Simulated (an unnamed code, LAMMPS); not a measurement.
# Molecular dynamics of glassy 25SiO2-50B2O3-12MgO-12CaO (mol %) (60 atoms), part 2 of 2

Wanted: a short trajectory of glassy 25SiO2-50B2O3-12MgO-12CaO (mol %) (60 atoms) with its pair distributions.

unnamed code; Kohn-Sham DFT, PBE, PAW (set soft_2), plane waves.

The cell: 4 Si, 16 B, 2 Mg, 2 Ca and 36 O. The quench rate of 10 K/ps is many orders above laboratory rates. The starting topology of bonds comes from the classical model. Only the Γ point is sampled, in a cell whose shortest periodic width is 9 Å.

So far, density (g/cm³): step 5 (local order late in the run) 2.38.

## 6. Single point at the last frame (continued)

Valence density in the ac plane at fractional y = 0.959, with atoms of Si and B and Mg and Ca and O within 0.2 Å of it. It is the smooth field of the valence electrons, not physical close to the nuclei.

Ten steps, logarithmic in the rise over the least value, from '_' (0 e/Å³) to '@' (21 e/Å³), each cell a mean:
```
________..::----::..::::..__________--++####**--__
________..::::::::::::::..__________..==****==::__
________..........::::::..____________::----::..__
________....::::........__________________________
..______..------::..__________________________....
....__..::==++++--..________________________....::
....__..--**##**==..__......______............::::
....__..--**##**==::..::--::......--====--::..::::
..______::--====--::::==++==--::--++****==--......
..________..::::::::--++++++==----++****++--..__..
....________........::--====--::--==++++--::......
::..__________..........::::--::::::::::::..::::--
--..____________________....::::::::..____..::----
--::..........______________..::::..________::--==
--::::----::..______________........________..::--
::::--====--::..______________..______________..::
..::----==--::__________________________________..
..::::::::::..____________________________________
..::::....__________....__________________________
..::....__________--####--______________....____..
......__________..**@@@@**........______....______
____________......++@@%%++..........__..::::..____
__________..::::..::====..............--++++==..__
________..::----::........________..::++####++--__
```
Columns run along a (8.8 Å), rows up along c (8.8 Å). Atoms in or near the plane, at fractional coordinates: Si at (0.93, 0.59), B at (0.62, 0.54), Mg at (0.43, 0.13), Ca at (0.83, 0.98), O at (0.25, 0.70).

Mean Löwdin charges: B +0.62, Ca +1.80, Mg +1.68, O -0.57, Si +1.73 e (they miss 1.0 % of the electrons, so they add up to more than the cell's charge).

Local excerpt of 13 atoms (numbers count through the whole input) about B18, which has 4 bonded neighbours where the commonest count for B is 3; x, y, z are measured from there.

```csv
atom,x,y,z,distance (Å),bonds,Löwdin charge (e),Fx,Fy,Fz (eV/Å)
B18,0.00,0.00,0.00,0.00,4,0.59,0.18,-0.61,-0.99
O36,0.11,-0.13,-1.47,1.48,2,-0.46,-1.09,0.39,1.48
O49,1.34,-0.09,0.63,1.49,3,-0.72,-1.11,0.20,-0.05
O48,-0.87,-1.17,0.44,1.52,3,-0.72,1.12,1.40,0.23
O60,-0.76,1.30,0.44,1.56,3,-0.55,1.32,-0.86,-1.16
Si1,-1.75,-1.74,-0.80,2.59,4,1.75,0.68,-0.42,-1.86
B19,-1.58,1.42,1.52,2.61,3,0.62,-0.07,-0.56,2.47
B6,0.28,0.74,-2.56,2.68,4,0.59,1.08,0.65,-0.60
Si3,2.25,1.18,1.15,2.79,4,1.68,0.36,-0.49,0.08
Mg22,-0.39,3.03,-0.49,3.10,4,1.68,1.15,0.46,0.24
O27,-0.27,2.12,-2.28,3.13,3,-0.71,-0.93,-0.60,-0.16
O52,-1.31,0.74,2.75,3.13,2,-0.39,-0.08,0.51,-0.52
O28,-2.82,-0.60,-1.25,3.14,2,-0.58,-0.37,0.53,-0.44
```

The column of bonds counts only the pairs O-B within 1.83 Å, O-Si within 2.12 Å, O-Ca within 2.93 Å, O-Mg within 2.58 Å; other neighbours, such as metal atoms beside each other in a compound, aren't counted, and periodic images can show an atom twice.

## 7. Another try, on a changed input

The input is spoilt on purpose; the run shows how that looks.

Contents of input.yaml:

```yaml
crystal:
  lattice:
    - [8.84108, 0.0, 0.0]
    - [0.0, 8.84108, 0.0]
    - [0.0, 0.0, 8.84108]
  atoms:
    [... the 60 atom lines of step 6 ...]
kpoints:
  mp_grid: { grid: [1, 1, 1] }
hamiltonian:
  xc: pbe
scf:
  occupations: { method: fixed }
  convergence: { dr2_threshold: -1.0e-06 }
  max_iter: 75
output:
  forces: true
```

Run with:

```
dft run input.yaml --threads 4 --pin off --max-ram 8192MiB --backend cpu --events-out ev --progress --plain --runs-dir out
```

Wall time 0.03 s (4 threads of Intel Xeon Platinum 8375C at 2.90GHz (Ice Lake), shared host); peak memory 0.039 GiB.

The input was rejected at the start.

The program's message: “Error: invalid value for `scf.convergence.dr2_threshold`: must be finite and > 0; got -0.000001 eV”

The fault in the input: a threshold that can't be met (scf.convergence.dr2_threshold = -1e-06). The fix is to take out scf.convergence.dr2_threshold.

## 8. Other settings

Changed here: magnetization.spin_polarized = true, scf.occupations.method = "methfessel_paxton", scf.occupations.width = 0.2 and starting moments = "other".

Contents of input.yaml:

```yaml
crystal:
  lattice:
    - [8.84108, 0.0, 0.0]
    - [0.0, 8.84108, 0.0]
    - [0.0, 0.0, 8.84108]
  atoms:
    - { symbol: Si, position: [0.27352, 0.42133, 0.09069], spin: 0.2 }
    - { symbol: Si, position: [0.92517, 0.97321, 0.5887], spin: 0.2 }
    - { symbol: Si, position: [0.72587, 0.75233, 0.31086], spin: 0.2 }
    - { symbol: Si, position: [0.26621, 0.91611, 0.88216], spin: 0.2 }
    - { symbol: B, position: [0.52425, 0.34406, 0.90988], spin: 0.2 }
    - { symbol: B, position: [0.50297, 0.70237, 0.89098], spin: 0.2 }
    - { symbol: B, position: [0.66231, 0.42287, 0.67459], spin: 0.2 }
    - { symbol: B, position: [0.06491, 0.65132, 0.96096], spin: 0.2 }
[... 48 atom lines left out ...]
    - { symbol: O, position: [0.91942, 0.61472, 0.92606], spin: 0.2 }
    - { symbol: O, position: [0.49095, 0.01246, 0.60445], spin: 0.2 }
    - { symbol: O, position: [0.97333, 0.06427, 0.74792], spin: 0.2 }
    - { symbol: O, position: [0.38539, 0.76504, 0.231], spin: 0.2 }
kpoints:
  mp_grid: { grid: [1, 1, 1] }
hamiltonian:
  xc: pbe
scf:
  occupations: { method: methfessel_paxton, width: 0.2 }
output:
  forces: true
  stress: true
  populations: true
  dos:
    method: { smearing: { sigma: 0.15 } }
    de: 0.1
    projected: { site_lists: { B: [B], Ca: [Ca], Mg: [Mg], O: [O], Si: [Si] } }
  eigenvalues: true
magnetization:
  spin_polarized: true
```

Elapsed: 13 s, on 4 threads; peak memory 1.2 GiB; 47 s of CPU time.

The program notes that starting moments were not kept and the stability of the SCF solution was not settled.

Forces differ from those of the single point at the last frame by 0.018 meV/Å r.m.s., 0.0023 % of their size. It took 13 s and 15 cycles; the reference's time can't be set against it, since the two runs asked for unlike analyses. The model changes along with numerical settings, so these numbers mix the two.

## 9. Results

- mean temperature, second half: 300.4 K
- temperature swing, second half: 22.09 K
- slope of the conserved energy against time, by least squares: -0.1188 meV/atom/ps
- free energy per atom: -550.0383 eV/atom
- pressure: 1.367 GPa
- r.m.s. force component: 0.7831 eV/Å
- gap (highest filled to lowest empty level): 4.121 eV
- wall time of the 4 DFT runs: 14 min

Over the second half of 400 fs the temperature averages 300 K with swings of 22 K r.m.s. The conserved energy stays within 0.12 meV/atom, peak to peak. The count of bonds goes from 91 in the first frame to 86 in the last, by one set of cutoffs: 5 pairs passed out of them and 0 came within. The run spans 0.40 ps, too short for its means to be equilibrium values. With the cutoffs above, 81 % of B atoms have 3, 50 % of Ca atoms have 5 and as many 6, all Mg atoms have 4 and 61 % of O atoms have 2 bonded neighbours. 86 % of the oxygens bridge two formers (Si and B) and 14 % are non-bridging. Between filled and empty levels lie 4.12 eV (at Γ alone); a semilocal functional tends to put such gaps too low. In a disordered cell it changes from sample to sample, and tail or defect levels can set it.

What to keep in mind: The network of bonds at the start is that of the classical potential that made the cell; in DFT 5 of its 91 bonded pairs passed out of the cutoffs and 0 came within them. The pressure of a single frame lacks the kinetic term, about 0.36 GPa here.

[Logs are printed without paths, hosts, clocks, repeated set-up lines and the standing remarks that a program may print on its own settings, such as how far it seeks lower states.]

[Hosts, paths, dates, database ids (printed as entryN), source tags and the programs' standing remarks are cut or masked in the printed files.]
